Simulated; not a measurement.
## (CH2)3 chain with methyl sulfide ends, between Au (111) faces with adatoms

Wanted: the relaxed junction, T(E), conductance and thermopower.

Program: an electronic-structure code. Level of theory: DFT PBE, plane waves, PAW; relaxation of a junction, electrodes held but for their tips, in the first sound run; inputs show where later runs differ. Results are calculated unless marked as measured.

## 1. Set-up

The cell holds 66 atoms: 47 Au, 2 S, 5 C and 12 H. Cell: a = 8.825 Å, b = 8.825 Å, c = 23.297 Å, α = 90.0°, β = 90.0°, γ = 60.0°. Electrodes: Au (111) 3x3 face with an adatom; the apex atoms were set 9.223 Å apart; the free molecule is CSCCCSC. Regions: lower lead, 28 atoms (28 Au); bridge, 19 atoms (2 S, 5 C and 12 H); upper lead, 19 atoms (19 Au). The structure is stacked along c, and the current runs across the ab planes.

## 2. Relaxing the junction

The bridge and the electrodes' tips relax, while 45 atoms stay at the lead's spacing, so that the ends still repeat as a lead.

input.yaml

```yaml
crystal:
  lattice:
    - [8.8246926292, 0.0, 0.0]
    - [4.4123463146, 7.6424079975, 0.0]
    - [0.0, 0.0, 23.2969326688]
  atoms:
    - { symbol: Au, position: [0.833333333, 0.833333333, 0.0] }
    - { symbol: Au, position: [0.833333333, 0.166666667, 0.0] }
    - { symbol: Au, position: [0.833333333, 0.5, 0.0] }
    - { symbol: Au, position: [0.166666667, 0.833333333, 0.0] }
    - { symbol: Au, position: [0.166666667, 0.166666667, 0.0] }
    - { symbol: Au, position: [0.166666667, 0.5, 0.0] }
    - { symbol: Au, position: [0.5, 0.833333333, 0.0] }
    - { symbol: Au, position: [0.5, 0.166666667, 0.0] }
    - { symbol: Au, position: [0.5, 0.5, 0.0] }
    - { symbol: Au, position: [0.944444444, 0.944444444, 0.103094135] }
    - { symbol: Au, position: [0.944444444, 0.277777778, 0.103094135] }
    - { symbol: Au, position: [0.944444444, 0.611111111, 0.103094135] }
    - { symbol: Au, position: [0.277777778, 0.944444444, 0.103094135] }
    - { symbol: Au, position: [0.277777778, 0.277777778, 0.103094135] }
    - { symbol: Au, position: [0.277777778, 0.611111111, 0.103094135] }
    - { symbol: Au, position: [0.611111111, 0.944444444, 0.103094135] }
    - { symbol: Au, position: [0.611111111, 0.277777778, 0.103094135] }
    - { symbol: Au, position: [0.611111111, 0.611111111, 0.103094135] }
    - { symbol: Au, position: [0.055555556, 0.055555556, 0.20618827] }
    - { symbol: Au, position: [0.055555556, 0.388888889, 0.20618827] }
    - { symbol: Au, position: [0.055555556, 0.722222222, 0.20618827] }
    - { symbol: Au, position: [0.388888889, 0.055555556, 0.20618827] }
    - { symbol: Au, position: [0.388888889, 0.388888889, 0.20618827] }
    - { symbol: Au, position: [0.388888889, 0.722222222, 0.20618827] }
    - { symbol: Au, position: [0.722222222, 0.055555556, 0.20618827] }
    - { symbol: Au, position: [0.722222222, 0.388888889, 0.20618827] }
    - { symbol: Au, position: [0.722222222, 0.722222222, 0.20618827] }
    - { symbol: Au, position: [0.5, 0.5, 0.302065815] }
    - { symbol: S, position: [0.433030128, 0.364778811, 0.380391246] }
    - { symbol: C, position: [0.19843949, 0.454114428, 0.379711398] }
    - { symbol: C, position: [0.454863987, 0.464014816, 0.446206271] }
    - { symbol: C, position: [0.424357155, 0.383752575, 0.500000001] }
    - { symbol: C, position: [0.454863866, 0.464014929, 0.553793727] }
    - { symbol: S, position: [0.433029621, 0.364779196, 0.61960876] }
    - { symbol: C, position: [0.198438878, 0.454115446, 0.620288591] }
    - { symbol: H, position: [0.15808962, 0.399581359, 0.414677308] }
    - { symbol: H, position: [0.130357678, 0.596703084, 0.383141562] }
    - { symbol: H, position: [0.161065274, 0.419553682, 0.339144282] }
    - { symbol: H, position: [0.58793722, 0.443575785, 0.446722518] }
    - { symbol: H, position: [0.364760602, 0.605479977, 0.444600795] }
    - { symbol: H, position: [0.290455844, 0.406632517, 0.499999989] }
    - { symbol: H, position: [0.513786245, 0.241733623, 0.50000002] }
    - { symbol: H, position: [0.587937146, 0.443575778, 0.553277529] }
    - { symbol: H, position: [0.36476056, 0.605480127, 0.555399144] }
    - { symbol: H, position: [0.158088817, 0.399582483, 0.585322705] }
    - { symbol: H, position: [0.13035743, 0.596704069, 0.616858393] }
    - { symbol: H, position: [0.161064469, 0.41955496, 0.660855722] }
    - { symbol: Au, position: [0.5, 0.5, 0.697934185] }
    - { symbol: Au, position: [0.277777778, 0.277777778, 0.79381173] }
    - { symbol: Au, position: [0.277777778, 0.611111111, 0.79381173] }
    - { symbol: Au, position: [0.277777778, 0.944444444, 0.79381173] }
    - { symbol: Au, position: [0.611111111, 0.277777778, 0.79381173] }
    - { symbol: Au, position: [0.611111111, 0.611111111, 0.79381173] }
    - { symbol: Au, position: [0.611111111, 0.944444444, 0.79381173] }
    - { symbol: Au, position: [0.944444444, 0.277777778, 0.79381173] }
    - { symbol: Au, position: [0.944444444, 0.611111111, 0.79381173] }
    - { symbol: Au, position: [0.944444444, 0.944444444, 0.79381173] }
    - { symbol: Au, position: [0.388888889, 0.388888889, 0.896905865] }
    - { symbol: Au, position: [0.388888889, 0.722222222, 0.896905865] }
    - { symbol: Au, position: [0.388888889, 0.055555556, 0.896905865] }
    - { symbol: Au, position: [0.722222222, 0.388888889, 0.896905865] }
    - { symbol: Au, position: [0.722222222, 0.722222222, 0.896905865] }
    - { symbol: Au, position: [0.722222222, 0.055555556, 0.896905865] }
    - { symbol: Au, position: [0.055555556, 0.388888889, 0.896905865] }
    - { symbol: Au, position: [0.055555556, 0.722222222, 0.896905865] }
    - { symbol: Au, position: [0.055555556, 0.055555556, 0.896905865] }
kpoints:
  mp_grid: { grid: [2, 2, 1] }
scf:
  occupations: { method: fermi_dirac, width: 0.1 }
hamiltonian:
  xc: pbe
relax:
  constraints:
    - { sites: [0, 1, 2, 3, 4, 5, 6, 7, 8, 9, 10, 11, 12, 13, 14, 15, 16, 17, 18, 19, 20, 21, 22, 23, 24, 25, 26, 48, 49, 50, 51, 52, 53, 54, 55, 56, 57, 58, 59, 60, 61, 62, 63, 64, 65] }
  f_tol: 0.05
  max_steps: 35
```

Command:

```
dft run input.yaml --threads 4 --pin off --max-ram 16384MiB --backend cpu --events-out ev --progress --plain --runs-dir out
```

Numbers of over 12 decimals in the logs are rounded to 6 here.

Output:

```text
Engine: dft, aarch64-unknown-linux-gnu
Pseudopotentials: kind: paw
Pseudopotential: Au, paw, valence charge 19, recommended cutoff 420 eV (normal), Au.paw
Pseudopotential: S, paw, valence charge 6, recommended cutoff 420 eV (normal), S.paw
Pseudopotential: C, paw, valence charge 4, recommended cutoff 420 eV (normal), C.paw
Pseudopotential: H, paw, valence charge 1, recommended cutoff 420 eV (normal), H.paw
Functional definition: PBE
  parameter kappa = 0.804
  parameter beta = 0.066725
  exchange = pbe_x(kappa = kappa, mu = beta*pi^2/3)
  correlation = pbe_c(beta = beta)
Crystal: 66 atoms, lattice volume = 1571.189 Å³
Basis set: ecut = 420 eV, 30659 PW (Γ), exchange–correlation on 120×120×320 points (8 copies of the dense FFT grid, shifted against one another)
Bands: 563, of which v1, the nominal top of the filled ones, is band 469 counted from 1 (468 counted from 0)
Symmetry: 1 space group operations
Space group: P1 (ITA 1), of the structure as read, at distance tolerance 1.2e-4 Å
k-points: 4
Non-local potential: Au, projectors of the file, l = 0: 3, l = 1: 2, l = 2: 2, l = 3: 1
Non-local potential: S, projectors of the file, l = 0: 2, l = 1: 2, l = 2: 2
Non-local potential: C, projectors of the file, l = 0: 2, l = 1: 2, l = 2: 1
Non-local potential: H, projectors of the file, l = 0: 2, l = 1: 1
PAW form: soft (Blöchl's): semilocal exchange-correlation on the pseudo side does not see the compensation charge
PAW one-centre angular grid: Au, 590 points (default); XC on 64 Gauss nodes
PAW one-centre angular grid: S, 110 points (default); XC on 64 Gauss nodes
PAW one-centre angular grid: C, 110 points (default); XC on 64 Gauss nodes
PAW one-centre angular grid: H, 110 points (default); XC on 64 Gauss nodes
Initial density: superposition of atomic densities (neutral atoms: chi_scale 0, normalization atom), corrected by the library's trained network
Initial wavefunctions: pseudopotential atomic-orbital guess
Functional: x = pbe(κ = 0.804, μ = 0.219515), c = pbe(β = 0.066725)
SCF iter   1: F=—  HF=-621262.687881 eV  |F-HF|=—  |Δ(HF+E_count)|=         —  Δρ=3.33e-3  dr2=1.16e0  ethr=1.77e-3  ⟨swp⟩=6.0  Hψ=8651  notcnv=0  defer=9
preconditioner: auto → LDOS  [metal: Δε(μ)=0.023 eV  Ē_g=8.772 eV  σ=0.100 eV  W_gap=0.06  n_scr=414 (ndim 8)  ℏωp=22.2 eV  f_vac=0.348  D(μ)=33.86/eV (n_scr^D=212)  β→1.0]
SCF iter   2: F=—  HF=-621262.641935 eV  |F-HF|=—  |Δ(HF+E_count)|=   4.59e-2  Δρ=2.88e-3  dr2=2.28e-1  ethr=1.24e-4  ⟨swp⟩=2.0  Hψ=3826  notcnv=0  defer=254
SCF iter   3: F=—  HF=-621262.602630 eV  |F-HF|=—  |Δ(HF+E_count)|=   3.93e-2  Δρ=1.29e-3  dr2=1.07e-1  ethr=2.43e-5  ⟨swp⟩=3.0  Hψ=3980  notcnv=0  defer=254
SCF iter   4: F=—  HF=-621262.589814 eV  |F-HF|=—  |Δ(HF+E_count)|=   1.28e-2  Δρ=5.19e-4  dr2=2.72e-2  ethr=1.14e-5  ⟨swp⟩=2.0  Hψ=3592  notcnv=0  defer=239
SCF iter   5: F=—  HF=-621262.588829 eV  |F-HF|=—  |Δ(HF+E_count)|=   9.85e-4  Δρ=1.88e-4  dr2=3.15e-3  ethr=2.90e-6  ⟨swp⟩=2.2  Hψ=3095  notcnv=0  defer=239
SCF iter   6: F=—  HF=-621262.588507 eV  |F-HF|=—  |Δ(HF+E_count)|=   3.22e-4  Δρ=5.77e-5  dr2=2.52e-4  ethr=3.36e-7  ⟨swp⟩=2.0  Hψ=3111  notcnv=0  defer=239
SCF iter   7: F=-621262.588472 eV  HF=-621262.588495 eV  |F-HF|=2.30e-5  |Δ(HF+E_count)|=   1.19e-5  Δρ=2.42e-5  dr2=2.90e-5  ethr=6.67e-9  ⟨swp⟩=2.0  Hψ=7242  notcnv=0
SCF 1 converged in 7 iterations: F = -621262.588472 eV  dr2 = 2.90e-5
  greatest PAW one-centre occupation: 1.000 electrons in one spin orbital (limit 2), on the Au atom at site 52 (counted from 0), in its partial waves of l = 0
relax step   1: F+E_penalty+E_count = -621262.58847189 eV  Δ(F+E_penalty+E_count) = +0.000e0 eV  max|allowed force component| = 4.619e-1 eV/Å  Δτ_max = 0.0000 Å  (7 SCF iters, dr2 threshold 6.25e-5 eV, accepted)
Initial density: handed on by an earlier stage of this run
Initial wavefunctions: those handed on with the density
iter 1 solved again at ethr=7.27e-5 eV; its pass at ethr=3.10e-3 eV (dr2=6.81e-1 eV) is discarded
SCF iter   1: F=—  HF=-621262.791050 eV  |F-HF|=—  |Δ(HF+E_count)|=         —  Δρ=9.29e-3  dr2=6.86e-1  ethr=7.27e-5  ⟨swp⟩=1.2  Hψ=9587  notcnv=0  defer=190
preconditioner: auto → LDOS  [metal: Δε(μ)=0.029 eV  Ē_g=8.746 eV  σ=0.100 eV  W_gap=0.07  n_scr=414 (ndim 8)  ℏωp=22.2 eV  f_vac=0.348  D(μ)=32.10/eV (n_scr^D=188)  β→1.0]
SCF iter   2: F=—  HF=-621262.743892 eV  |F-HF|=—  |Δ(HF+E_count)|=   4.72e-2  Δρ=3.27e-3  dr2=2.63e-1  ethr=7.27e-5  ⟨swp⟩=3.2  Hψ=4267  notcnv=0  defer=190
SCF iter   3: F=—  HF=-621262.659544 eV  |F-HF|=—  |Δ(HF+E_count)|=   8.43e-2  Δρ=1.23e-3  dr2=3.69e-2  ethr=2.81e-5  ⟨swp⟩=3.0  Hψ=3867  notcnv=0  defer=229
SCF iter   4: F=—  HF=-621262.649710 eV  |F-HF|=—  |Δ(HF+E_count)|=   9.83e-3  Δρ=2.59e-4  dr2=1.28e-3  ethr=3.94e-6  ⟨swp⟩=3.0  Hψ=3344  notcnv=0  defer=229
SCF iter   5: F=—  HF=-621262.650941 eV  |F-HF|=—  |Δ(HF+E_count)|=   1.23e-3  Δρ=5.88e-5  dr2=8.71e-5  ethr=1.36e-7  ⟨swp⟩=3.0  Hψ=3567  notcnv=0  defer=228
SCF iter   6: F=—  HF=-621262.650931 eV  |F-HF|=—  |Δ(HF+E_count)|=   9.38e-6  Δρ=1.61e-5  dr2=1.44e-5  ethr=1.42e-9  ⟨swp⟩=5.0  Hψ=7199  notcnv=0
SCF iter   7: F=-621262.650930 eV  HF=-621262.650932 eV  |F-HF|=1.78e-6  |Δ(HF+E_count)|=   6.36e-7  Δρ=6.63e-6  dr2=2.67e-6  ethr=1.42e-9  ⟨swp⟩=4.0  Hψ=5696  notcnv=0
SCF 2 converged in 7 iterations: F = -621262.650930 eV  dr2 = 2.67e-6
relax step   2: F+E_penalty+E_count = -621262.65093006 eV  Δ(F+E_penalty+E_count) = -6.246e-2 eV  max|allowed force component| = 5.859e-1 eV/Å  Δτ_max = 0.1940 Å  (7 SCF iters, dr2 threshold 1.33e-5 eV, accepted)
SCF iter   1: F=—  HF=-621262.724812 eV  |F-HF|=—  |Δ(HF+E_count)|=         —  Δρ=4.01e-3  dr2=1.29e-1  ethr=1.23e-4  ⟨swp⟩=6.0  Hψ=5744  notcnv=0  defer=226
preconditioner: auto → LDOS  [metal: Δε(μ)=0.027 eV  Ē_g=8.740 eV  σ=0.100 eV  W_gap=0.07  n_scr=414 (ndim 8)  ℏωp=22.2 eV  f_vac=0.348  D(μ)=31.96/eV (n_scr^D=188)  β→1.0]
SCF iter   2: F=—  HF=-621262.715837 eV  |F-HF|=—  |Δ(HF+E_count)|=   8.97e-3  Δρ=1.61e-3  dr2=5.62e-2  ethr=1.37e-5  ⟨swp⟩=3.0  Hψ=4045  notcnv=0  defer=233
SCF iter   3: F=—  HF=-621262.697881 eV  |F-HF|=—  |Δ(HF+E_count)|=   1.80e-2  Δρ=5.25e-4  dr2=6.07e-3  ethr=5.99e-6  ⟨swp⟩=3.0  Hψ=3393  notcnv=0  defer=233
SCF iter   4: F=—  HF=-621262.697793 eV  |F-HF|=—  |Δ(HF+E_count)|=   8.82e-5  Δρ=1.10e-4  dr2=2.58e-4  ethr=6.48e-7  ⟨swp⟩=2.8  Hψ=3400  notcnv=0  defer=230
SCF iter   5: F=-621262.697720 eV  HF=-621262.697729 eV  |F-HF|=8.91e-6  |Δ(HF+E_count)|=   6.35e-5  Δρ=2.69e-5  dr2=1.41e-5  ethr=2.29e-9  ⟨swp⟩=3.0  Hψ=7790  notcnv=0
SCF 3 converged in 5 iterations: F = -621262.697720 eV  dr2 = 1.41e-5
[...]
E_nonlocal   = 3707.920661
  E_hartree    = 419450.757155
  E_xc         = -11228.146375
  E_vxc        = -13503.826696  (∫ρ·V_xc dr)
  E_paw        = -457924.446066  (= ΣΔE_a)
  E_vpaw       = -17056.294948  (= ΣTr[D̂ρ^β])
  E_aug_tail   = 0.049244  (compensation charges beyond the density's cutoff)
  E_ewald      = 256288.243198
  E_smearing   = -0.998649  (= −TS)
  E_closure    = -0.000000  (closes the sum)
  Σ components = -621262.728736   (vs F -621262.728736, Δ=0.00e0)
--- Forces (eV/Å), atoms counted from 1 ---
  atom   1  Au    -0.00863728    -0.00491948    -0.02884499
  atom   2  Au     0.00623228    -0.00305926    -0.00731821
  atom   3  Au     0.01748328    -0.00074203     0.00579273
  atom   4  Au    -0.00102126     0.00955079    -0.00645242
  atom   5  Au    -0.00952440    -0.00861034     0.02718488
  atom   6  Au    -0.00577341     0.00616809    -0.00017176
  atom   7  Au     0.01011242     0.02019672     0.00727759
  atom   8  Au     0.00096110    -0.00894861    -0.00071154
  atom   9  Au    -0.01423870    -0.01254908     0.00517129
  atom  10  Au    -0.01294196    -0.01132350    -0.23715380
  atom  11  Au    -0.08712644     0.05513459    -0.17570198
  atom  12  Au    -0.00387782     0.01456688    -0.24089831
  atom  13  Au     0.00254630    -0.11093493    -0.16149532
  atom  14  Au     0.06236147     0.03498667    -0.20198482
  atom  15  Au     0.00961931     0.01652904    -0.32855067
  atom  16  Au     0.00755488    -0.01073352    -0.23329390
  atom  17  Au     0.01666873     0.00376629    -0.31376081
  atom  18  Au    -0.00265210    -0.00139266    -0.37429310
  atom  19  Au    -0.00466632     0.00392571     0.13387989
  atom  20  Au     0.01890020    -0.01366579     0.15952298
  atom  21  Au    -0.08550668     0.04751724     0.17544768
  atom  22  Au     0.00565363     0.03379827     0.15377134
  atom  23  Au    -0.37391753    -0.22016712    -0.00984073
  atom  24  Au     0.09873946     0.29018639     0.19751035
  atom  25  Au    -0.00364070    -0.10063207     0.16031748
  atom  26  Au     0.29393439    -0.06395554     0.18398577
  atom  27  Au     0.06249739     0.03292603     0.18805158
  atom  28  Au    -0.00064795     0.00572319    -0.01570082
  atom  29  S     -0.02104798     0.03071742     0.03452710
  atom  30  C      0.00862115     0.02191410    -0.02499447
  atom  31  C      0.01334536     0.02072306    -0.04045238
  atom  32  C     -0.00113923    -0.00331911     0.00331745
  atom  33  C      0.01458070     0.00865849     0.01025932
  atom  34  S     -0.00149660     0.02107766    -0.00370640
  atom  35  C     -0.03330281     0.00712489    -0.00375820
  atom  36  H      0.00258779    -0.00178795    -0.00218306
  atom  37  H      0.00673312    -0.04570766     0.00083473
  atom  38  H      0.01674224     0.01513965     0.02980851
  atom  39  H     -0.04550801    -0.00123261    -0.00415917
  atom  40  H      0.01761735    -0.04699285     0.00894035
[...]
atom  55  Au     0.06951381    -0.04037582    -0.19529345
  atom  56  Au     0.02979620     0.00101772    -0.13651363
  atom  57  Au    -0.00827508    -0.00907113    -0.16510910
  atom  58  Au     0.00574831     0.00466928     0.30235862
  atom  59  Au     0.01426881    -0.00477026     0.35571523
  atom  60  Au    -0.01435295     0.00247648     0.24069303
  atom  61  Au     0.00570233     0.01491669     0.34931626
  atom  62  Au    -0.10729382    -0.06158563     0.15062334
  atom  63  Au     0.00168708     0.07573022     0.18819469
  atom  64  Au    -0.00660615    -0.01717891     0.24898026
  atom  65  Au     0.06896518    -0.03653000     0.19632079
  atom  66  Au     0.01630091     0.01207058     0.23568316
  max |Σ_I F_I| component: 1.42e-4 eV/Å
--- Relaxed structure (10 steps of the walk, 10 accepted, 0 SCFs on fresh bases) ---
  F+E_penalty+E_count = -621262.72873645 eV   max|allowed force component| = 4.699e-2 eV/Å
  atoms:
    - { symbol: Au, position: [0.833333, 0.833333, 0.0] }
    - { symbol: Au, position: [0.833333333, 0.166667, 0.0] }
    - { symbol: Au, position: [0.833333, 0.5, 0.0] }
    - { symbol: Au, position: [0.166666667, 0.833333, 0.0] }
    - { symbol: Au, position: [0.166667, 0.166667, 0.0] }
    - { symbol: Au, position: [0.166667, 0.5, 0.0] }
    - { symbol: Au, position: [0.5, 0.833333, 0.0] }
    - { symbol: Au, position: [0.5, 0.166667, 0.0] }
    - { symbol: Au, position: [0.500000, 0.5, 0.0] }
    - { symbol: Au, position: [0.944444, 0.944444, 0.103094135] }
    - { symbol: Au, position: [0.944444, 0.277778, 0.103094135] }
    - { symbol: Au, position: [0.944444, 0.611111, 0.103094135] }
    - { symbol: Au, position: [0.277778, 0.944444, 0.103094135] }
    - { symbol: Au, position: [0.277778, 0.277778, 0.103094135] }
    - { symbol: Au, position: [0.277777778, 0.611111, 0.103094135] }
    - { symbol: Au, position: [0.611111, 0.944444, 0.103094135] }
    - { symbol: Au, position: [0.611111, 0.277778, 0.103094135] }
    - { symbol: Au, position: [0.611111111, 0.611111, 0.103094135] }
    - { symbol: Au, position: [0.055556, 0.055555556, 0.20618827] }
    - { symbol: Au, position: [0.055556, 0.388889, 0.20618827] }
    - { symbol: Au, position: [0.055556, 0.722222, 0.20618827] }
    - { symbol: Au, position: [0.388889, 0.055555556, 0.20618827] }
    - { symbol: Au, position: [0.388888889, 0.388889, 0.20618827] }
    - { symbol: Au, position: [0.388889, 0.722222, 0.20618827] }
    - { symbol: Au, position: [0.722222222, 0.055555556, 0.20618827] }
    - { symbol: Au, position: [0.722222, 0.388889, 0.20618827] }
    - { symbol: Au, position: [0.722222, 0.722222, 0.20618827] }
    - { symbol: Au, position: [0.499651, 0.506267, 0.299244] }
    - { symbol: S, position: [0.442404, 0.394738, 0.383877] }
    - { symbol: C, position: [0.216579, 0.447602, 0.374512] }
    - { symbol: C, position: [0.423959, 0.527633, 0.446417] }
    - { symbol: C, position: [0.400948, 0.445990, 0.501056] }
    - { symbol: C, position: [0.423126, 0.529377, 0.555407] }
    - { symbol: S, position: [0.431199, 0.403550, 0.618633] }
    - { symbol: C, position: [0.200910, 0.476018, 0.628766] }
    - { symbol: H, position: [0.176803, 0.396352, 0.410808] }
    - { symbol: H, position: [0.130023, 0.589238, 0.369688] }
    - { symbol: H, position: [0.213084, 0.382375, 0.334797] }
    - { symbol: H, position: [0.548027, 0.528852, 0.447163] }
    - { symbol: H, position: [0.317567, 0.662627, 0.439275] }
    - { symbol: H, position: [0.271814, 0.455706, 0.501029] }
    - { symbol: H, position: [0.498950, 0.305731, 0.501349] }
    - { symbol: H, position: [0.549460, 0.525789, 0.555338] }
    - { symbol: H, position: [0.319606, 0.666220, 0.561203] }
    - { symbol: H, position: [0.152912, 0.432407, 0.592542] }
    - { symbol: H, position: [0.124572, 0.618436, 0.634048] }
    - { symbol: H, position: [0.192089, 0.413451, 0.668381] }
    - { symbol: Au, position: [0.507908, 0.508826, 0.700838] }
    - { symbol: Au, position: [0.277778, 0.277778, 0.79381173] }
    - { symbol: Au, position: [0.277777778, 0.611111, 0.79381173] }
    - { symbol: Au, position: [0.277778, 0.944444, 0.79381173] }
    - { symbol: Au, position: [0.611111, 0.277778, 0.79381173] }
    - { symbol: Au, position: [0.611111111, 0.611111, 0.79381173] }
    - { symbol: Au, position: [0.611111, 0.944444, 0.79381173] }
    - { symbol: Au, position: [0.944444, 0.277778, 0.79381173] }
    - { symbol: Au, position: [0.944444, 0.611111, 0.79381173] }
    - { symbol: Au, position: [0.944444, 0.944444, 0.79381173] }
    - { symbol: Au, position: [0.388888889, 0.388889, 0.896906] }
    - { symbol: Au, position: [0.388889, 0.722222, 0.896906] }
    - { symbol: Au, position: [0.388889, 0.055555556, 0.896906] }
    - { symbol: Au, position: [0.722222, 0.388889, 0.896906] }
    - { symbol: Au, position: [0.722222, 0.722222, 0.896906] }
    - { symbol: Au, position: [0.722222222, 0.055555556, 0.896906] }
    - { symbol: Au, position: [0.055556, 0.388889, 0.896906] }
    - { symbol: Au, position: [0.055556, 0.722222, 0.896906] }
    - { symbol: Au, position: [0.055556, 0.055555556, 0.896906] }
[key lines of the parts left out:]
SCF converged after 7 iterations
Free energy (F): -621262.728736 eV
Fermi energy:    9.294117 eV
```

It took 16 min on 4 threads of Arm Neoverse V1, shared host; peak memory 11 GiB; 62 min of CPU time.

This run has no spin polarisation although its electron count is odd.

Step by step:

| step | energy less that of the first step (eV) | largest force component (eV/Å) |
| --- | --- | --- |
| 1 | 0.0000 | 0.4619 |
| 2 | -0.0625 | 0.5859 |
| 3 | -0.1092 | 0.1225 |
| 4 | -0.1138 | 0.2109 |
| 5 | -0.1266 | 0.0667 |
| 6 | -0.1327 | 0.0558 |
| 7 | -0.1357 | 0.0487 |
| 8 | -0.1379 | 0.0608 |
| 9 | -0.1394 | 0.0515 |
| 10 | -0.1403 | 0.0470 |

The atoms that moved most (Å):

| atom | dx | dy | dz | length |
| --- | --- | --- | --- | --- |
| H39 | 0.024 | 0.652 | 0.010 | 0.652 |
| H43 | 0.023 | 0.628 | 0.048 | 0.631 |
| H42 | 0.151 | 0.489 | 0.031 | 0.513 |
| C33 | 0.008 | 0.500 | 0.038 | 0.501 |
| H44 | -0.130 | 0.464 | 0.135 | 0.501 |
| C31 | 0.008 | 0.486 | 0.005 | 0.486 |
| H40 | -0.164 | 0.437 | -0.124 | 0.483 |
| C32 | 0.068 | 0.476 | 0.025 | 0.481 |

This step gave:

* energy at zero smearing: -621262.2294 eV

The largest force component on a free atom ends at 0.047 eV/Å, under the limit of 0.05. The apex atoms end 9.36 Å apart, and their nearest bridge atoms lie at 2.37 Å (Au–S) and 2.37 Å (Au–S).

(Continued in part 2 of 3.)

[Logs are printed without paths, hosts, clocks, repeated set-up lines and the standing remarks that a program may print on its own settings, such as how far it seeks lower states.]

[Hosts, paths, dates, database ids (printed as entryN), source tags and the programs' standing remarks are cut or masked in the printed files.]
